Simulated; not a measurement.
# 1T-BiTeI bilayer (AA) in a perpendicular field

Wanted: the out-of-plane response of the 1T-BiTeI bilayer (AA). A positive field points along +c.

Method: plane-wave DFT, PBE-D3(BJ), built-in PAW, in the first sound run; inputs show where later runs differ.

### 1. The structure

The cell holds 6 atoms: 2 I, 2 Bi and 2 Te. Cell: a = 4.377 Å, b = 4.377 Å, c = 27.751 Å, α = 90.0°, β = 90.0°, γ = 120.0°. Regions: layer 1: 1T-BiTeI, 3 atoms (1 I, 1 Bi and 1 Te); layer 2: 1T-BiTeI, 3 atoms (1 I, 1 Bi and 1 Te). Vacuum lies along c.

### 2. Relaxation

The starting cell is a guess, so the in-plane lattice and the atoms are relaxed first, with the slab cut off from its images along the normal. The program lengthens the vector along the normal by itself, so c and the volume that it reports differ from the typed ones.

Contents of input.yaml:

```yaml
crystal:
  lattice:
    - [4.37725, 0.0, 0.0]
    - [-2.188625, 3.7908096987, 0.0]
    - [0.0, 0.0, 27.7512962771]
  atoms:
    - { symbol: I, position: [0.6666666667, 0.3333333333, 0.324309175] }
    - { symbol: Bi, position: [0.0, 0.0, 0.3850293142] }
    - { symbol: Te, position: [0.3333333333, 0.6666666667, 0.4405433179] }
    - { symbol: I, position: [0.6666666667, 0.3333333333, 0.5594566821] }
    - { symbol: Bi, position: [0.0, 0.0, 0.6201768213] }
    - { symbol: Te, position: [0.3333333333, 0.6666666667, 0.675690825] }
  periodic: [true, true, false]
kpoints:
  mp_grid: { grid: [12, 12, 1] }
hamiltonian:
  xc: pbe
  dispersion: d3bj
scf:
  occupations: { method: fermi_dirac, width: 0.05 }
  convergence: { dr2_threshold: 1.0e-09 }
relax:
  f_tol: 0.004
  max_steps: 90
  cell: {}
output:
  write_potential: true
  write_density: true
  volumetric_format: npy
```

The run is started by

```sh
> dft run input.yaml --threads 4 --pin off --max-ram 6144MiB --backend cpu --events-out ev --progress --plain --runs-dir out
```

Numbers of over 12 decimals in the logs are rounded to 6 here.

The program printed:

```text
Warning: crystal.periodic: the lattice vector that does not repeat stood 0.000° off the slab's normal, 27.751 Å along it as the deck builds it. The run solves the slab on a vector along the normal, 43.303 Å long, with every atom where it was (on the deck's vector they left 18.00 Å outside them, and the widest stretch free of ions among them is 3.30 Å). A fractional position that the run reports is one of the run's ce [...]
Warning: relax.cell: scf.convergence.dr2_threshold = 1e-9 eV is looser than the 1.53801313049e-10 eV advised for a relaxation that steers and ends on the stress (1e-10 eV for each atom of the cell: 6, times the square of relax.cell.stress_2d_tol = 0.05 N/m over 19.8 Å (the atoms' height at the walk's start and 5 Å past either face), 2.531e-2 GPa, over a crystal's default 0.05). What an SCF threshold leaves in a stress goes as its square root, and in the free energy as the threshold itself, and one threshold admits the most on a small cell: [figures from the program's tests cut] Set scf.convergence.dr2_threshold to 1.53801313049e-10 eV or tighter. [rest of the remark cut]
crystal.periodic: the lattice vector that does not repeat stood 0.000° off the slab's normal, 27.751 Å along it as the deck builds it. The run solves the slab on a vector along the normal, 43.303 Å long, with every atom where it was (on the deck's vector they left 18.00 Å outside them, and the widest stretch free of ions among them is 3.30 Å). A fractional position that the run reports is one of the run's cell, which [...]
Engine: dft, aarch64-unknown-linux-gnu
Pseudopotentials: kind: paw
Pseudopotential: I, paw, valence charge 17, recommended cutoff 420 eV (normal), I.paw
Pseudopotential: Bi, paw, valence charge 15, recommended cutoff 420 eV (normal), Bi.paw
Pseudopotential: Te, paw, valence charge 16, recommended cutoff 420 eV (normal), Te.paw
Functional definition: PBE
  parameter kappa = 0.804
  parameter beta = 0.066725
  exchange = pbe_x(kappa = kappa, mu = beta*pi^2/3)
  correlation = pbe_c(beta = beta)
Crystal: 6 atoms, lattice volume = 718.534 Å³
Basis set: ecut = 420 eV, 14155 PW (Γ), exchange–correlation on 60×60×600 points (8 copies of the dense FFT grid, shifted against one another)
Bands: 58, of which v1, the nominal top of the filled ones, is band 48 counted from 1 (47 counted from 0)
Symmetry: 6 space group operations
Space group: P3m1 (ITA 156), of the structure as read, at distance tolerance 9.0e-5 Å
k-points: 19 of 144 (time reversal used)
Non-local potential: I, projectors of the file, l = 0: 2, l = 1: 2, l = 2: 2, l = 3: 2
Non-local potential: Bi, projectors of the file, l = 0: 2, l = 1: 2, l = 2: 2, l = 3: 2
Non-local potential: Te, projectors of the file, l = 0: 2, l = 1: 2, l = 2: 2, l = 3: 2
PAW form: soft (Blöchl's): semilocal exchange-correlation on the pseudo side does not see the compensation charge
PAW one-centre angular grid: I, 590 points (default); XC on 64 Gauss nodes
PAW one-centre angular grid: Bi, 590 points (default); XC on 64 Gauss nodes
PAW one-centre angular grid: Te, 590 points (default); XC on 64 Gauss nodes
Initial density: superposition of atomic densities (neutral atoms: chi_scale 0, normalization atom), corrected by the library's trained network
Initial wavefunctions: pseudopotential atomic-orbital guess
Functional: x = pbe(κ = 0.804, μ = 0.219515), c = pbe(β = 0.066725)
SCF iter   1: F=—  HF=-53782.106015 eV  |F-HF|=—  |Δ(HF+E_count)|=         —  Δρ=1.30e-3  dr2=3.77e-1  ethr=1.77e-3  ⟨swp⟩=19.2  Hψ=7286  notcnv=0  defer=7
preconditioner: auto → Resta (q_TF=auto, 1.951 Å⁻¹)  ε∞=1.8  [insulator: Δε(μ)=0.743 eV  Ē_g=9.271 eV  σ=0.050 eV  W_gap=1.00  n_scr=116 (ndim 8)  ℏωp=8.3 eV  f_vac=0.691  D(μ)=0.00/eV (n_scr^D=0)  ε∞_Penn≈1.8  vacuum switching on, ρ_ref=6.2e-3 e/Å³]
SCF iter   2: F=—  HF=-53782.230943 eV  |F-HF|=—  |Δ(HF+E_count)|=   1.25e-1  Δρ=3.78e-3  dr2=1.93e0  ethr=3.93e-4  ⟨swp⟩=5.4  Hψ=2379  notcnv=0  defer=64  recentre
preconditioner: auto → LDOS  [insulator: Δε(μ)=0.402 eV  Ē_g=9.237 eV  σ=0.050 eV  W_gap=0.81  n_scr=116 (ndim 8)  ℏωp=8.3 eV  f_vac=0.691  D(μ)=0.27/eV (n_scr^D=2)  ε∞_Penn≈1.8  β→1.0]
SCF iter   3: F=—  HF=-53782.077745 eV  |F-HF|=—  |Δ(HF+E_count)|=   1.53e-1  Δρ=5.67e-4  dr2=5.64e-2  ethr=3.93e-4  ⟨swp⟩=5.2  Hψ=2342  notcnv=0  defer=57
SCF iter   4: F=—  HF=-53782.074211 eV  |F-HF|=—  |Δ(HF+E_count)|=   3.53e-3  Δρ=2.97e-4  dr2=7.81e-3  ethr=5.87e-5  ⟨swp⟩=2.4  Hψ=1538  notcnv=0  defer=62
SCF iter   5: F=—  HF=-53782.073730 eV  |F-HF|=—  |Δ(HF+E_count)|=   4.80e-4  Δρ=2.08e-4  dr2=2.50e-3  ethr=8.14e-6  ⟨swp⟩=2.3  Hψ=1395  notcnv=0  defer=62
SCF iter   6: F=—  HF=-53782.073621 eV  |F-HF|=—  |Δ(HF+E_count)|=   1.09e-4  Δρ=1.14e-4  dr2=7.76e-5  ethr=2.61e-6  ⟨swp⟩=2.3  Hψ=1244  notcnv=0  defer=62
SCF iter   7: F=—  HF=-53782.073734 eV  |F-HF|=—  |Δ(HF+E_count)|=   1.13e-4  Δρ=5.23e-5  dr2=3.66e-5  ethr=8.08e-8  ⟨swp⟩=3.0  Hψ=2334  notcnv=0  defer=62
SCF iter   8: F=—  HF=-53782.073726 eV  |F-HF|=—  |Δ(HF+E_count)|=   7.78e-6  Δρ=2.73e-5  dr2=1.19e-5  ethr=3.81e-8  ⟨swp⟩=2.7  Hψ=1796  notcnv=0  defer=62
SCF iter   9: F=—  HF=-53782.073723 eV  |F-HF|=—  |Δ(HF+E_count)|=   2.58e-6  Δρ=1.32e-5  dr2=2.14e-6  ethr=1.24e-8  ⟨swp⟩=2.9  Hψ=2231  notcnv=0  defer=62
SCF iter  10: F=—  HF=-53782.073807 eV  |F-HF|=—  |Δ(HF+E_count)|=   8.40e-5  Δρ=3.84e-6  dr2=1.26e-7  ethr=2.23e-9  ⟨swp⟩=2.9  Hψ=2182  notcnv=0  defer=62
SCF iter  11: F=—  HF=-53782.073807 eV  |F-HF|=—  |Δ(HF+E_count)|=   2.91e-8  Δρ=9.78e-7  dr2=1.99e-8  ethr=1.31e-10  ⟨swp⟩=3.0  Hψ=2193  notcnv=0  defer=62
SCF iter  12: F=-53782.073807 eV  HF=-53782.073807 eV  |F-HF|=5.03e-9  |Δ(HF+E_count)|=   2.84e-9  Δρ=3.47e-7  dr2=9.64e-10  ethr=1.04e-12  ⟨swp⟩=10.4  Hψ=8904  notcnv=0
SCF 1 converged in 12 iterations: F = -53782.073807 eV  dr2 = 9.64e-10
  greatest PAW one-centre occupation: 0.999 electrons in one spin orbital (limit 2), on the I atom at site 3 (counted from 0), in its partial waves of l = 2
relax step   1: F+E_penalty+E_count = -53782.07380724 eV  Δ(F+E_penalty+E_count) = +0.000e0 eV  max|allowed force component| = 1.884e0 eV/Å  Δτ_max = 0.0000 Å  P = +7.211 N/m  Ω = 718.534 Å³  fix = [c, alpha, beta]  reactions: c +0.000 N/m  (12 SCF iters, accepted)
Crystal: 6 atoms, lattice volume = 729.440 Å³
Basis set: ecut = 420 eV, 14323 PW (Γ), exchange–correlation on 60×60×600 points (8 copies of the dense FFT grid, shifted against one another)
Initial density: handed on by an earlier stage of this run
Initial wavefunctions: those handed on with the density
[...]
SCF iter   9: F=—  HF=-53782.950648 eV  |F-HF|=—  |Δ(HF+E_count)|=   8.45e-5  Δρ=5.64e-6  dr2=1.75e-7  ethr=2.11e-9  ⟨swp⟩=2.8  Hψ=1519  notcnv=0  defer=60
SCF iter  10: F=—  HF=-53782.950648 eV  |F-HF|=—  |Δ(HF+E_count)|=   1.74e-7  Δρ=1.49e-6  dr2=1.43e-8  ethr=1.82e-10  ⟨swp⟩=3.5  Hψ=2175  notcnv=0  defer=60
SCF iter  11: F=—  HF=-53782.950648 eV  |F-HF|=—  |Δ(HF+E_count)|=   3.01e-8  Δρ=4.65e-7  dr2=2.54e-9  ethr=1.49e-11  ⟨swp⟩=3.2  Hψ=1843  notcnv=0  defer=60
SCF iter  12: F=—  HF=-53782.950648 eV  |F-HF|=—  |Δ(HF+E_count)|=   4.07e-9  Δρ=2.84e-7  dr2=9.09e-9  ethr=1.04e-12  ⟨swp⟩=12.1  Hψ=7695  notcnv=0  recentre
SCF iter  13: F=-53782.950648 eV  HF=-53782.950648 eV  |F-HF|=1.96e-10  |Δ(HF+E_count)|=  6.55e-10  Δρ=1.12e-7  dr2=2.00e-10  ethr=1.04e-12  ⟨swp⟩=8.8  Hψ=6947  notcnv=0
SCF 3 converged in 13 iterations: F = -53782.950648 eV  dr2 = 2.00e-10
relax step   3: F+E_penalty+E_count = -53782.95064819 eV  Δ(F+E_penalty+E_count) = -9.377e-2 eV  max|allowed force component| = 1.409e-1 eV/Å  Δτ_max = 0.1930 Å  P = -0.168 N/m  Ω = 717.303 Å³  energy of the carried Pulay correction = +6.045e-5 eV  fix = [c, alpha, beta]  reactions: c -0.000 N/m  (13 SCF iters, accepted)
[...]
relax step   4: F+E_penalty+E_count = -53782.96100140 eV  Δ(F+E_penalty+E_count) = -1.035e-2 eV  max|allowed force component| = 3.276e-2 eV/Å  Δτ_max = 0.1022 Å  P = -0.161 N/m  Ω = 709.559 Å³  energy of the carried Pulay correction = +4.431e-4 eV  fix = [c, alpha, beta]  reactions: c -0.000 N/m  (12 SCF iters, accepted)
[...]
relax step   5: F+E_penalty+E_count = -53782.96156357 eV  Δ(F+E_penalty+E_count) = -5.622e-4 eV  max|allowed force component| = 1.033e-2 eV/Å  Δτ_max = 0.0182 Å  P = -0.056 N/m  Ω = 707.830 Å³  energy of the carried Pulay correction = +5.291e-4 eV  fix = [c, alpha, beta]  reactions: c -0.000 N/m  (10 SCF iters, accepted)
[...]
relax step   6: F+E_penalty+E_count = -53782.96163459 eV  Δ(F+E_penalty+E_count) = -7.102e-5 eV  max|allowed force component| = 1.721e-3 eV/Å  Δτ_max = 0.0035 Å  P = +0.003 N/m  Ω = 707.176 Å³  energy of the carried Pulay correction = +5.616e-4 eV  fix = [c, alpha, beta]  reactions: c +0.000 N/m  (9 SCF iters, accepted)
Initial wavefunctions: pseudopotential atomic-orbital guess (no wavefunctions were taken with the density)
iter 1 solved again at ethr=2.13e-6 eV; its pass at ethr=3.10e-3 eV (dr2=2.05e-3 eV) is discarded
SCF iter   1: F=—  HF=-53782.961033 eV  |F-HF|=—  |Δ(HF+E_count)|=         —  Δρ=1.00e-5  dr2=1.59e-7  ethr=2.13e-6  ⟨swp⟩=5.3  Hψ=10575  notcnv=0
eigensolver tolerance schedule: the retry pair's looser diagonalisation over-reported the residual by 12857.92 of it (diagonalisation noise at an unbounded share of the residual, at the tolerance the schedule requests for it); recorded, not acted on — ethr = c·dr2/N_el stays at c = 1.0e-1
preconditioner: auto → Resta (q_TF=auto, 1.956 Å⁻¹)  ε∞=1.9  [insulator: Δε(μ)=1.234 eV  Ē_g=8.818 eV  σ=0.050 eV  W_gap=1.00  n_scr=116 (ndim 8)  ℏωp=8.4 eV  f_vac=0.669  D(μ)=0.00/eV (n_scr^D=0)  ε∞_Penn≈1.9  vacuum switching on, ρ_ref=5.6e-3 e/Å³]
SCF iter   2: F=—  HF=-53782.961104 eV  |F-HF|=—  |Δ(HF+E_count)|=   7.13e-5  Δρ=4.30e-6  dr2=3.57e-8  ethr=1.66e-10  ⟨swp⟩=5.8  Hψ=3972  notcnv=0
SCF iter   3: F=—  HF=-53782.961104 eV  |F-HF|=—  |Δ(HF+E_count)|=   3.28e-8  Δρ=1.83e-6  dr2=1.06e-7  ethr=3.71e-11  ⟨swp⟩=2.9  Hψ=2170  notcnv=0
SCF iter   4: F=—  HF=-53782.961104 eV  |F-HF|=—  |Δ(HF+E_count)|=   1.04e-8  Δρ=1.35e-6  dr2=1.80e-7  ethr=3.71e-11  ⟨swp⟩=2.8  Hψ=1747  notcnv=0
SCF iter   5: F=—  HF=-53782.961104 eV  |F-HF|=—  |Δ(HF+E_count)|=   1.14e-8  Δρ=4.90e-7  dr2=8.25e-9  ethr=3.71e-11  ⟨swp⟩=2.1  Hψ=1306  notcnv=0
SCF iter   6: F=—  HF=-53782.961104 eV  |F-HF|=—  |Δ(HF+E_count)|=  2.18e-11  Δρ=2.67e-7  dr2=3.61e-9  ethr=8.59e-12  ⟨swp⟩=2.2  Hψ=1386  notcnv=0
SCF iter   7: F=-53782.961104 eV  HF=-53782.961104 eV  |F-HF|=5.09e-11  |Δ(HF+E_count)|=  5.82e-11  Δρ=9.57e-8  dr2=4.43e-11  ethr=1.04e-12  ⟨swp⟩=15.6  Hψ=8199  notcnv=0
SCF 7 converged in 7 iterations: F = -53782.961104 eV  dr2 = 4.43e-11
relax step   7: F+E_penalty+E_count = -53782.96110398 eV  Δ(F+E_penalty+E_count) = +5.306e-4 eV  max|allowed force component| = 1.732e-3 eV/Å  Δτ_max = 0.0000 Å  P = +0.002 N/m  Ω = 707.176 Å³  fix = [c, alpha, beta]  reactions: c +0.000 N/m  stress off target by 1.58e-3 N/m on what of the cell is left free  SCF on the basis re-selected at this cell (its energy is not comparable with the rows above)  (7 SCF iters)
basis re-selected at this cell: Δ(F+E_penalty+E_count) = +5.306e-4 eV, ΔP = -0.002 N/m vs the last step (what re-selecting the basis moved, of the pressure what is left beyond the Pulay correction that the steps carried, after the strain that the cell walked since its last selection, with what the two solves' SCF thresholds leave and, on support functions, any second-order correction that the steps lacked; it is no m [...]
SCF converged after 7 iterations
Free energy (F): -53782.961104 eV
Harris-Foulkes:  -53782.961104 eV  (|F-HF|=5.09e-11)
Internal energy: -53782.961104 eV  (E = F + TS)
E sigma→0 (E₀):  -53782.961104 eV
Entropy (-TS):   -0.000000 eV (-0.000 meV/atom)
Fermi energy:    -4.797413 eV
--- Per-component energies (eV) ---
  E_band       = -2768.122985
  E_kinetic    = 1339.815913
  E_local      = -337990.875711  (includes V_loc(G=0)·N_el)
  E_nonlocal   = 320.175492
  E_hartree    = 168239.547738
  E_xc         = -807.690743
  E_vxc        = -753.837353  (∫ρ·V_xc dr)
  E_paw        = -40281.296350  (= ΣΔE_a)
  E_vpaw       = -2162.496949  (= ΣTr[D̂ρ^β])
  E_aug_tail   = -0.001254  (compensation charges beyond the density's cutoff)
  E_ewald      = 155399.333355
  E_disp       = -1.969543  (pairwise vdW)
  E_smearing   = -0.000000  (= −TS)
  E_closure    = -0.000000  (closes the sum)
  Σ components = -53782.961104   (vs F -53782.961104, Δ=0.00e0)
--- Forces (eV/Å), atoms counted from 1 ---
  atom   1  I      0.00000000     0.00000000    -0.00141019
  atom   2  Bi     0.00000000     0.00000000     0.00100141
  atom   3  Te     0.00000000    -0.00000000     0.00010605
  atom   4  I      0.00000000     0.00000000    -0.00173147
  atom   5  Bi     0.00000000     0.00000000     0.00119908
  atom   6  Te    -0.00000000    -0.00000000     0.00083582
  max |Σ_I F_I| component: 6.97e-7 eV/Å
--- 2D stress c σ (N/m, compression-positive) ---
        0.001578      -0.000000       0.000000
       -0.000000       0.001578       0.000000
        0.000000       0.000000       0.000000
  P = ½ c Tr σ = 0.0016 N/m
--- Band table (eV; the first three rows and the last of 19) ---
  k-point 0: bands = [... 44 lower, -6.3544, -5.9328, -5.9328, -5.6578, -4.2406, -3.8513, -3.6830, -3.6830, ... 6 higher]
  k-point 1: bands = [... 44 lower, -6.3140, -5.9814, -5.9343, -5.4910, -4.0583, -3.6783, -3.5731, -3.5153, ... 6 higher]
  k-point 2: bands = [... 44 lower, -6.4040, -6.0055, -5.9761, -5.5470, -3.9293, -3.4020, -3.3216, -3.0928, ... 6 higher]
  k-point 18: bands = [... 44 lower, -6.6820, -6.6469, -6.5079, -6.0462, -3.3056, -2.7808, -2.4257, -2.3863, ... 6 higher]
  the weakly bound empty levels are not read free of the cell's end (no_gap_told)
--- Relaxed structure (6 steps of the walk, 6 accepted, 1 SCFs on fresh bases) ---
  F+E_penalty+E_count = -53782.96110398 eV   max|allowed force component| = 1.732e-3 eV/Å   (the final SCF, on the basis selected at the relaxed cell)
  cell:  # Å, volume = 707.1764 Å³
    - [4.342518, 0.0, 0]
    - [-2.171259, 3.760731, 0]
    - [0, 0, 43.302593]
  atoms:
    - { symbol: I, position: [0.666667, 0.333333, 0.196156] }
    - { symbol: Bi, position: [0, 0, 0.244253] }
    - { symbol: Te, position: [0.333333, 0.666667, 0.284202] }
    - { symbol: I, position: [0.666667, 0.333333, 0.355097] }
    - { symbol: Bi, position: [0, 0, 0.403164] }
    - { symbol: Te, position: [0.333333, 0.666667, 0.443072] }
```

It took 3.5 min on 4 threads of Arm Neoverse V1, shared host; peak memory 1.5 GiB.

Step by step:

```csv
step,energy less that of the first step (eV),largest force component (eV/Å),volume (Å³)
1,0.0000,1.8841,718.53
2,-0.7831,0.5679,729.44
3,-0.8768,0.1409,717.30
4,-0.8872,0.0328,709.56
5,-0.8878,0.0103,707.83
6,-0.8878,0.0017,707.18
7*,-0.8873,0.0017,707.18
```

Relaxation steps marked * repeat the geometry before them on a plane-wave basis chosen anew for their cell, so energy and pressure can jump there.

Forces are held to the 6 operations that the run works with; a distortion that breaks them can't arise in this run.

```csv
cell as run,before,after,change
a (Å),4.377,4.343,-0.8 %
b (Å),4.377,4.343,-0.8 %
```

The atoms that moved most (Å, along periodic axes as changes of fractional coordinates times the final cell, across vacuum about the mean position):

```csv
atom,dx,dy,dz,length
I1,0.000,0.000,-0.506,0.506
Te6,0.000,0.000,0.435,0.435
Bi5,0.000,0.000,0.247,0.247
I4,0.000,0.000,-0.149,0.149
Bi2,0.000,0.000,-0.108,0.108
Te3,0.000,0.000,0.081,0.081
```

Final coordinates:

```xyz
6
Lattice="4.3425 0.0000 0.0000 -2.1713 3.7607 0.0000 0.0000 0.0000 43.3026" Properties=species:S:1:pos:R:3
I     2.1713    1.2536    8.4941
Bi    0.0000    0.0000   10.5768
Te    0.0000    2.5072   12.3067
I     2.1713    1.2536   15.3766
Bi    0.0000    0.0000   17.4580
Te    0.0000    2.5072   19.1862
```

The lattice constant a goes from 4.377 to 4.343 Å.

(Continued in part 2 of 3.)

[Logs are printed without paths, hosts, clocks, repeated set-up lines and the standing remarks that a program may print on its own settings, such as how far it seeks lower states.]

[Hosts, paths, dates, database ids (printed as entryN), source tags and the programs' standing remarks are cut or masked in the printed files.]

[Maps of the electrostatic potential energy from the program leave out the sawtooth potential of an applied field or a dipole correction, so their vacuum need not be flat; planar profiles and work functions include it.]
